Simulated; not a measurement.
# K on Al(110): change of the work function

How does K on the longbridge site change the work function of Al(110) as the layer fills?

Method: plane-wave DFT, PBE-D3(BJ), built-in PAW, in the first sound run; inputs show where later runs differ.

### 1. The starting structure

The cell holds 5 atoms: 5 Al. Cell: a = 4.050 Å, b = 2.864 Å, c = 23.728 Å, α = 90.0°, β = 90.0°, γ = 90.0°. Vacuum lies along c.

Coordinates:

```cif
data_structure
_symmetry_space_group_name_H-M 'P 1'
_symmetry_Int_Tables_number 1
_cell_length_a 4.0500
_cell_length_b 2.8638
_cell_length_c 23.7276
_cell_angle_alpha 90.000
_cell_angle_beta 90.000
_cell_angle_gamma 90.000
_cell_volume 275.20
loop_
_atom_site_label
_atom_site_type_symbol
_atom_site_fract_x
_atom_site_fract_y
_atom_site_fract_z
_atom_site_occupancy
Al1 Al 0.00000 0.00000 0.37931 1
Al2 Al 0.50000 0.50000 0.43965 1
Al3 Al 0.00000 0.00000 0.50000 1
Al4 Al 0.50000 0.50000 0.56035 1
Al5 Al 0.00000 0.00000 0.62069 1
```

### 2. The clean slab

The bare slab comes first, as the zero from which every change is counted. The two lowest layers are held at bulk places and the upper ones relax. The dipole correction removes the false field that a one-sided slab makes across the periodic vacuum, so each face gets a flat vacuum level of its own.

input.yaml

```yaml
crystal:
  lattice:
    - [4.05, 0.0, 0.0]
    - [0.0, 2.8637824638, 0.0]
    - [0.0, 0.0, 23.7275649276]
  atoms:
    - { symbol: Al, position: [0.0, 0.0, 0.3793056737] }
    - { symbol: Al, position: [0.5, 0.5, 0.4396528368] }
    - { symbol: Al, position: [0.0, 0.0, 0.5] }
    - { symbol: Al, position: [0.5, 0.5, 0.5603471632] }
    - { symbol: Al, position: [0.0, 0.0, 0.6206943263] }
kpoints:
  mp_grid: { grid: [8, 10, 1] }
hamiltonian:
  xc: pbe
  dispersion: d3bj
scf:
  occupations: { method: fermi_dirac, width: 0.1 }
  convergence: { dr2_threshold: 1.0e-08 }
efield:
  axis: 3
  dipole_correction: true
  ramp_position: 0.97
  ramp_width: 0.06
relax:
  f_tol: 0.02
  max_steps: 60
  constraints: [{ sites: [0, 1] }]
output:
  write_potential: true
  write_density: true
  volumetric_format: npy
```

Command:

```console
dft run input.yaml --threads 4 --pin off --max-ram 6144MiB --backend cpu --events-out ev --progress --plain --runs-dir out
```

Numbers of over 12 decimals in the logs are rounded to 6 here.

Output:

```text
Engine: dft, aarch64-unknown-linux-gnu
Pseudopotentials: kind: paw
Pseudopotential: Al, paw, valence charge 3, recommended cutoff 420 eV (normal), Al.paw
Functional definition: PBE
  parameter kappa = 0.804
  parameter beta = 0.066725
  exchange = pbe_x(kappa = kappa, mu = beta*pi^2/3)
  correlation = pbe_c(beta = beta)
Crystal: 5 atoms, lattice volume = 275.200 Å³
Basis set: ecut = 420 eV, 5383 PW (Γ), exchange–correlation on 60×40×320 points (8 copies of the dense FFT grid, shifted against one another)
Bands: 13, of which v1, the nominal top of the filled ones, is band 8 counted from 1 (7 counted from 0)
Symmetry: 4 space group operations
k-points: 30 of 80
Non-local potential: Al, projectors of the file, l = 0: 2, l = 1: 2, l = 2: 1
PAW form: soft (Blöchl's): semilocal exchange-correlation on the pseudo side does not see the compensation charge
PAW one-centre angular grid: Al, 110 points (default); XC on 64 Gauss nodes
Initial density: superposition of atomic densities (neutral atoms: chi_scale 0, normalization atom), corrected by the library's trained network
Initial wavefunctions: pseudopotential atomic-orbital guess
Functional: x = pbe(κ = 0.804, μ = 0.219515), c = pbe(β = 0.066725)
SCF iter   1: F=—  HF=-2687.246940 eV  |F-HF|=—  |Δ(HF+E_count)|=         —  Δρ=1.03e-3  dr2=5.06e-3  ethr=1.77e-3  p=0.000 e·Å  D=8.51e-15 V/Å  ΔV_dip=-0.00 eV  dr2_dipole=9.03e-11  V_vac-E_F(+/−)=3.92/3.92 eV  ⟨swp⟩=8.9  Hψ=3210  notcnv=0
efield: sawtooth ramp at fractional position 0.9700 (set: `efield.ramp_position`, or a place that a band, a saddle search or an elastic batch's reference lends), width 0.0600; the density the first Hamiltonian is built on has a dipole p = 0.000 e·Å; the dipole correction subtracts the counter field D = 8.51e-15 V/Å, which shifts the + side's vacuum level by -0.00 eV against the − side's; the planar-averaged density in the ramp window peaks in size at 5.3e-6 e/Å³
preconditioner: auto → LDOS  [metal: Δε(μ)=0.036 eV  Ē_g=6.210 eV  σ=0.100 eV  W_gap=0.09  n_scr=22 (ndim 8)  ℏωp=8.7 eV  f_vac=0.557  D(μ)=2.53/eV (n_scr^D=8)  β→1.0]
SCF iter   2: F=—  HF=-2687.247337 eV  |F-HF|=—  |Δ(HF+E_count)|=   3.97e-4  Δρ=2.65e-4  dr2=3.50e-4  ethr=3.37e-5  p=0.000 e·Å  D=1.17e-5 V/Å  ΔV_dip=-0.00 eV  dr2_dipole=5.04e-12  V_vac-E_F(+/−)=3.98/3.98 eV  ⟨swp⟩=2.4  Hψ=909  notcnv=0
SCF iter   3: F=—  HF=-2687.247465 eV  |F-HF|=—  |Δ(HF+E_count)|=   1.27e-4  Δρ=7.90e-5  dr2=3.11e-5  ethr=2.34e-6  p=0.000 e·Å  D=4.49e-6 V/Å  ΔV_dip=-0.00 eV  dr2_dipole=3.16e-11  V_vac-E_F(+/−)=3.99/3.99 eV  ⟨swp⟩=2.5  Hψ=681  notcnv=0
SCF iter   4: F=—  HF=-2687.247562 eV  |F-HF|=—  |Δ(HF+E_count)|=   9.78e-5  Δρ=2.01e-5  dr2=1.89e-6  ethr=2.07e-7  p=0.000 e·Å  D=7.13e-7 V/Å  ΔV_dip=-0.00 eV  dr2_dipole=1.03e-11  V_vac-E_F(+/−)=3.98/3.98 eV  ⟨swp⟩=2.6  Hψ=662  notcnv=0
SCF iter   5: F=—  HF=-2687.247571 eV  |F-HF|=—  |Δ(HF+E_count)|=   9.01e-6  Δρ=5.24e-6  dr2=1.43e-7  ethr=1.26e-8  p=0.000 e·Å  D=1.80e-7 V/Å  ΔV_dip=-0.00 eV  dr2_dipole=5.84e-13  V_vac-E_F(+/−)=3.99/3.99 eV  ⟨swp⟩=2.6  Hψ=642  notcnv=0
SCF iter   6: F=-2687.247572 eV  HF=-2687.247572 eV  |F-HF|=1.02e-8  |Δ(HF+E_count)|=   2.37e-7  Δρ=9.00e-7  dr2=5.62e-9  ethr=6.67e-11  p=-0.000 e·Å  D=-3.81e-8 V/Å  ΔV_dip=0.00 eV  dr2_dipole=1.58e-13  V_vac-E_F(+/−)=3.99/3.99 eV  ⟨swp⟩=7.9  Hψ=2835  notcnv=0
SCF 1 converged in 6 iterations: F = -2687.247572 eV  dr2 = 5.62e-9
  greatest PAW one-centre occupation: 0.484 electrons in one spin orbital (limit 2), on the Al atom at site 0 (counted from 0), in its partial waves of l = 0
relax step   1: F+E_penalty+E_count = -2687.24757153 eV  Δ(F+E_penalty+E_count) = +0.000e0 eV  max|allowed force component| = 3.062e-1 eV/Å  Δτ_max = 0.0000 Å  (6 SCF iters, accepted)
Initial density: handed on by an earlier stage of this run
Initial wavefunctions: those handed on with the density
iter 1 solved again at ethr=3.25e-4 eV; its pass at ethr=3.10e-3 eV (dr2=4.87e-2 eV) is discarded
SCF iter   1: F=—  HF=-2687.276098 eV  |F-HF|=—  |Δ(HF+E_count)|=         —  Δρ=1.97e-3  dr2=5.40e-2  ethr=3.25e-4  p=-0.000 e·Å  D=-3.91e-8 V/Å  ΔV_dip=0.00 eV  dr2_dipole=2.32e-3  V_vac-E_F(+/−)=4.04/4.04 eV  ⟨swp⟩=1.9  Hψ=2554  notcnv=0
efield: sawtooth ramp at fractional position 0.9700 (set: `efield.ramp_position`, or a place that a band, a saddle search or an elastic batch's reference lends), width 0.0600; the density the first Hamiltonian is built on has a dipole p = -0.000 e·Å; the dipole correction subtracts the counter field D = -3.91e-8 V/Å, which shifts the + side's vacuum level by +0.00 eV against the − side's; the planar-averaged density in the ramp window peaks in size at 6.2e-8 e/Å³
preconditioner: auto → LDOS  [metal: Δε(μ)=0.013 eV  Ē_g=6.320 eV  σ=0.100 eV  W_gap=0.03  n_scr=22 (ndim 8)  ℏωp=8.7 eV  f_vac=0.565  D(μ)=2.50/eV (n_scr^D=8)  β→1.0]
SCF iter   2: F=—  HF=-2687.269205 eV  |F-HF|=—  |Δ(HF+E_count)|=   6.89e-3  Δρ=8.41e-4  dr2=5.75e-3  ethr=3.25e-4  p=0.003 e·Å  D=2.25e-3 V/Å  ΔV_dip=-0.05 eV  dr2_dipole=4.73e-7  V_vac-E_F(+/−)=3.94/3.99 eV  ⟨swp⟩=2.6  Hψ=622  notcnv=0
SCF iter   3: F=—  HF=-2687.268775 eV  |F-HF|=—  |Δ(HF+E_count)|=   4.30e-4  Δρ=1.89e-4  dr2=4.93e-4  ethr=3.83e-5  p=-0.000 e·Å  D=-2.00e-4 V/Å  ΔV_dip=0.00 eV  dr2_dipole=4.15e-5  V_vac-E_F(+/−)=4.01/4.00 eV  ⟨swp⟩=2.4  Hψ=621  notcnv=0
SCF iter   4: F=—  HF=-2687.268768 eV  |F-HF|=—  |Δ(HF+E_count)|=   6.53e-6  Δρ=4.15e-5  dr2=2.18e-5  ethr=3.29e-6  p=-0.000 e·Å  D=-1.06e-4 V/Å  ΔV_dip=0.00 eV  dr2_dipole=5.90e-7  V_vac-E_F(+/−)=4.00/4.00 eV  ⟨swp⟩=2.4  Hψ=612  notcnv=0
SCF iter   5: F=—  HF=-2687.268867 eV  |F-HF|=—  |Δ(HF+E_count)|=   9.85e-5  Δρ=1.14e-5  dr2=6.16e-7  ethr=1.46e-7  p=-0.000 e·Å  D=-2.58e-4 V/Å  ΔV_dip=0.01 eV  dr2_dipole=3.28e-8  V_vac-E_F(+/−)=4.01/4.00 eV  ⟨swp⟩=2.5  Hψ=622  notcnv=0
SCF iter   6: F=—  HF=-2687.268874 eV  |F-HF|=—  |Δ(HF+E_count)|=   6.86e-6  Δρ=2.70e-6  dr2=5.65e-8  ethr=4.11e-9  p=-0.000 e·Å  D=-2.92e-4 V/Å  ΔV_dip=0.01 eV  dr2_dipole=1.41e-9  V_vac-E_F(+/−)=4.01/4.00 eV  ⟨swp⟩=2.3  Hψ=653  notcnv=0
SCF iter   7: F=-2687.268874 eV  HF=-2687.268874 eV  |F-HF|=1.04e-8  |Δ(HF+E_count)|=   8.13e-8  Δρ=5.23e-7  dr2=1.38e-9  ethr=6.67e-11  p=-0.000 e·Å  D=-3.05e-4 V/Å  ΔV_dip=0.01 eV  dr2_dipole=3.85e-11  V_vac-E_F(+/−)=4.01/4.00 eV  ⟨swp⟩=9.8  Hψ=2608  notcnv=0
SCF 2 converged in 7 iterations: F = -2687.268874 eV  dr2 = 1.38e-9
relax step   2: F+E_penalty+E_count = -2687.26887377 eV  Δ(F+E_penalty+E_count) = -2.130e-2 eV  max|allowed force component| = 8.229e-2 eV/Å  Δτ_max = 0.1757 Å  (7 SCF iters, accepted)
SCF iter   1: F=—  HF=-2687.270781 eV  |F-HF|=—  |Δ(HF+E_count)|=         —  Δρ=4.23e-4  dr2=3.44e-3  ethr=9.42e-5  p=-0.000 e·Å  D=-3.05e-4 V/Å  ΔV_dip=0.01 eV  dr2_dipole=1.10e-4  V_vac-E_F(+/−)=4.00/3.99 eV  ⟨swp⟩=2.0  Hψ=1261  notcnv=0
efield: sawtooth ramp at fractional position 0.9700 (set: `efield.ramp_position`, or a place that a band, a saddle search or an elastic batch's reference lends), width 0.0600; the density the first Hamiltonian is built on has a dipole p = -0.000 e·Å; the dipole correction subtracts the counter field D = -3.05e-4 V/Å, which shifts the + side's vacuum level by +0.01 eV against the − side's; the planar-averaged density in the ramp window peaks in size at 6.8e-8 e/Å³
preconditioner: auto → LDOS  [metal: Δε(μ)=0.043 eV  Ē_g=6.277 eV  σ=0.100 eV  W_gap=0.11  n_scr=22 (ndim 8)  ℏωp=8.7 eV  f_vac=0.562  D(μ)=2.45/eV (n_scr^D=8)  β→1.0]
SCF iter   2: F=—  HF=-2687.270243 eV  |F-HF|=—  |Δ(HF+E_count)|=   5.38e-4  Δρ=1.94e-4  dr2=3.10e-4  ethr=2.30e-5  p=-0.001 e·Å  D=-5.56e-4 V/Å  ΔV_dip=0.01 eV  dr2_dipole=4.54e-6  V_vac-E_F(+/−)=4.01/4.00 eV  ⟨swp⟩=2.1  Hψ=777  notcnv=0
SCF iter   3: F=—  HF=-2687.270247 eV  |F-HF|=—  |Δ(HF+E_count)|=   3.32e-6  Δρ=4.55e-5  dr2=3.25e-5  ethr=2.06e-6  p=-0.000 e·Å  D=-1.68e-4 V/Å  ΔV_dip=0.00 eV  dr2_dipole=4.05e-6  V_vac-E_F(+/−)=4.00/4.00 eV  ⟨swp⟩=2.1  Hψ=627  notcnv=0
SCF iter   4: F=—  HF=-2687.270326 eV  |F-HF|=—  |Δ(HF+E_count)|=   7.90e-5  Δρ=1.09e-5  dr2=1.70e-6  ethr=2.17e-7  p=-0.000 e·Å  D=-2.22e-4 V/Å  ΔV_dip=0.01 eV  dr2_dipole=1.30e-8  V_vac-E_F(+/−)=4.00/4.00 eV  ⟨swp⟩=2.1  Hψ=588  notcnv=0
SCF iter   5: F=—  HF=-2687.270335 eV  |F-HF|=—  |Δ(HF+E_count)|=   9.20e-6  Δρ=2.75e-6  dr2=3.79e-8  ethr=1.13e-8  p=-0.000 e·Å  D=-1.77e-4 V/Å  ΔV_dip=0.00 eV  dr2_dipole=1.08e-9  V_vac-E_F(+/−)=4.00/4.00 eV  ⟨swp⟩=2.3  Hψ=600  notcnv=0
SCF iter   6: F=-2687.270335 eV  HF=-2687.270335 eV  |F-HF|=3.61e-9  |Δ(HF+E_count)|=   6.57e-8  Δρ=5.24e-7  dr2=2.83e-9  ethr=6.67e-11  p=-0.000 e·Å  D=-1.63e-4 V/Å  ΔV_dip=0.00 eV  dr2_dipole=7.43e-11  V_vac-E_F(+/−)=4.00/4.00 eV  ⟨swp⟩=10.0  Hψ=2626  notcnv=0
SCF 3 converged in 6 iterations: F = -2687.270335 eV  dr2 = 2.83e-9
relax step   3: F+E_penalty+E_count = -2687.27033486 eV  Δ(F+E_penalty+E_count) = -1.461e-3 eV  max|allowed force component| = 7.114e-3 eV/Å  Δτ_max = 0.0236 Å  (6 SCF iters, accepted)
NSCF: frozen V_eff on 30 k-points
the band table was solved once a step of the walk had ended and its energy, with any forces and stress, was formed, with the checks that follow a solve (3827 applications of the Hamiltonian). They found nothing against the state; the energy, forces and stress were not computed again (output.eigenvalues in the input reference)
WARN: The output density's exchange-correlation potential varies sharply where the density is thin. Do not read a vacuum level from v_tot or v_xc, or from such a field of the output density. On a cell that repeats whose density bears no net charge and no dipole along the vacuum's axis use v_es (v_loc + v_h of the components); under efield.dipole_correction with no amplitude use v_es + v_field, which holds any externa [...]
SCF converged after 6 iterations
Free energy (F): -2687.270335 eV
Harris-Foulkes:  -2687.270335 eV  (|F-HF|=3.61e-9)
Internal energy: -2687.192055 eV  (E = F + TS)
E sigma→0 (E₀):  -2687.231195 eV
Entropy (-TS):   -0.078280 eV (-15.656 meV/atom)
Fermi energy:    -0.332902 eV
Dipole field:    D = -0.000173 V/Å  (p = -0.000263 e·Å, saw-weighted, corrected)
Work function:   Φ+ = 4.0025 eV   Φ− = 3.9984 eV
Levels:          The Fermi level and band energies are counted from a zero that moves with the ramp; work functions are not
--- Per-component energies (eV) ---
  E_band       = -67.521835
  E_kinetic    = 107.665972
  E_local      = -3348.772525  (includes V_loc(G=0)·N_el)
  E_nonlocal   = 52.616808
  E_hartree    = 1639.415102
  E_xc         = -194.866466
  E_vxc        = -139.632022  (∫ρ·V_xc dr)
  E_paw        = -2336.559303  (= ΣΔE_a)
  E_vpaw       = -18.230020  (= ΣTr[D̂ρ^β])
  E_aug_tail   = -0.000011  (compensation charges beyond the density's cutoff)
  E_efield     = 0.000000  (sawtooth field / dipole correction)
  E_vefield    = -0.000128  (∫n·V_field dr)
  E_ewald      = 1394.450103
  E_disp       = -1.141735  (pairwise vdW)
  E_smearing   = -0.078280  (= −TS)
  E_closure    = 0.000000  (closes the sum)
  Σ components = -2687.270335   (vs F -2687.270335, Δ=0.00e0)
--- Forces (eV/Å), atoms counted from 1 ---
  atom   1  Al     0.00000000     0.00000000     0.20727424
  atom   2  Al     0.00000000     0.00000000    -0.21579606
  atom   3  Al     0.00000000     0.00000000     0.00278793
  atom   4  Al     0.00000000     0.00000000     0.00711448
  atom   5  Al     0.00000000     0.00000000    -0.00137609
  max |Σ_I F_I| component: 4.51e-6 eV/Å
--- Band table (eV; the first three rows and the last of 30) ---
  k-point 0: bands = [... 4 lower, -2.9078, -1.4995, -1.2427, -1.0571, 0.3267, 1.3798, 1.7862, 3.0285, ... 1 higher]
  k-point 1: bands = [... 4 lower, -2.7430, -1.3301, -1.0779, -0.8993, 0.4918, 1.5448, 1.9273, 2.8110, ... 1 higher]
  k-point 2: bands = [... 4 lower, -2.2484, -0.9154, -0.5837, -0.5220, 0.4000, 0.9178, 1.7333, 2.0396, ... 1 higher]
  k-point 29: bands = [... 4 lower, -3.0824, -3.0389, -2.8541, -1.7317, -1.0794, 0.0092, 0.3294, 0.5093, ... 1 higher]
--- Relaxed structure (3 steps of the walk, 3 accepted, 0 SCFs on fresh bases) ---
  F+E_penalty+E_count = -2687.27033486 eV   max|allowed force component| = 7.114e-3 eV/Å
  atoms:
    - { symbol: Al, position: [0.0, 0.0, 0.3793056737] }
    - { symbol: Al, position: [0.5, 0.5, 0.4396528368] }
    - { symbol: Al, position: [0.0, 0.0, 0.497575] }
    - { symbol: Al, position: [0.5, 0.5, 0.558916] }
    - { symbol: Al, position: [0.0, 0.0, 0.614152] }
```

It took 6 s on 4 threads of Arm Neoverse V2, shared host; peak memory 0.56 GiB.

Step by step:

```csv
step,energy less that of the first step (eV),largest force component (eV/Å)
1,0.0000,0.3062
2,-0.0213,0.0823
3,-0.0228,0.0071
```

Forces are held to the 4 operations that the run works with; a distortion that breaks them can't arise in this run.

The atoms that moved most (Å):

```csv
atom,dx,dy,dz,length
Al5,0.000,0.000,-0.155,0.155
Al3,0.000,0.000,-0.058,0.058
Al4,0.000,0.000,-0.034,0.034
```

The relaxed structure:

```xyz
5
Lattice="4.0500 0.0000 0.0000 0.0000 2.8638 0.0000 0.0000 0.0000 23.7276" Properties=species:S:1:pos:R:3
Al    0.0000    0.0000    9.0000
Al    2.0250    1.4319   10.4319
Al    0.0000    0.0000   11.8062
Al    2.0250    1.4319   13.2617
Al    0.0000    0.0000   14.5723
```

This step gave:

```yaml
energy_at_zero_smearing: -2687.2312 eV
work_function_upper_face: 4.002 eV
dipole_along_the_normal: -2.63e-4 e·Å
```

Running mean over 1.432 Å of the planar mean; the ramp of the sawtooth is left out. The electron's electrostatic potential energy less the Fermi level by z:

```csv
z (Å),electron's electrostatic potential energy less the Fermi level (eV)
3,4.00
4,4.00
5,4.00
6,3.96
7,3.59
8,0.669
9,-3.65
10,-4.69
11,-4.95
12,-4.76
13,-4.80
14,-5.02
15,-2.12
16,2.47
17,3.85
18,3.99
19,4.00
20,4.00
```

The relaxation took 3 steps and lowered the energy by 0.023 eV; the largest force on the free atoms ends at 0.0071 eV/Å.

The work function of the upper face is 4.00 eV.

[end of part 1 of 5]

[Logs are printed without paths, hosts, clocks, repeated set-up lines and the standing remarks that a program may print on its own settings, such as how far it seeks lower states.]

[Hosts, paths, dates, database ids (printed as entryN), source tags and the programs' standing remarks are cut or masked in the printed files.]

[Maps of the electrostatic potential energy from the program leave out the sawtooth potential of an applied field or a dipole correction, so their vacuum need not be flat; planar profiles and work functions include it.]
